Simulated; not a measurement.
Sb (honeycomb multilayer), computed twice by G0W0.

The cell holds 6 atoms: 6 Sb. Cell: a = 4.079 Å, b = 4.079 Å, c = 49.100 Å, α = 90.0°, β = 90.0°, γ = 120.0°. Regions: layer 1 (Sb-hc), 2 atoms (2 Sb); layer 2 (Sb-hc), 2 atoms (2 Sb); layer 3 (Sb-hc), 2 atoms (2 Sb). Vacuum lies along c.

```xyz
6
Lattice="4.0789 0.0000 0.0000 -2.0394 3.5324 0.0000 0.0000 0.0000 49.1000" Properties=species:S:1:pos:R:3
Sb    0.0000    2.3549   19.7188
Sb    2.0394    1.1775   18.0739
Sb    2.0394    1.1775   25.3729
Sb    0.0000    2.3549   23.7271
Sb    0.0000    2.3549   31.0261
Sb    2.0394    1.1775   29.3812
```

The structure was relaxed with PBE-D3(BJ). The runs that relaxed it are not among those shown. Spin-orbit coupling is left out unless a run names it.

The first (start PBE, 3×3×1 mesh, 841 empty bands, screening to 65 eV, PAW set soft_1 files; 4 threads of Arm Neoverse V1, shared host) gave, on its mesh: starting gap 0.75 eV, G0W0 gap 0.60 eV, mean of 1 + 4πα/V (set by the cell height) 7.89, 3.9 min.

The second gave: starting gap 0.75 eV, G0W0 gap 0.50 eV, mean of 1 + 4πα/V (set by the cell height) 8.36, 49 s.

Question: What was changed in the input? Choose among start, files, mesh, bands and cutoff, frequency model or another key.

Changed: empty bands from 841 to 346 and screening cutoff (eV) from 65.0 to 36. The starting gap stayed, which rules out the functional and points to the GW step. Other changes could give like numbers; this is the one that was made.

Limits: not at the basis limit; coarse mesh for a sheet; no spin-orbit coupling.

[Paths, hosts, dates, memory and timing lines, banners, echoed tables and standing remarks are left out of the program output.]

[Logs are printed without paths, hosts, clocks, repeated set-up lines and the standing remarks that a program may print on its own settings, such as how far it seeks lower states.]

[Runs of the session that timed out or met a known fault of the program may be left out.]

[Cells called generated may have been cut or substituted from an entry of the Crystallography Open Database or the Materials Project.]

[Hosts, paths, dates, database ids (printed as entryN), source tags and the programs' standing remarks are cut or masked in the printed files.]
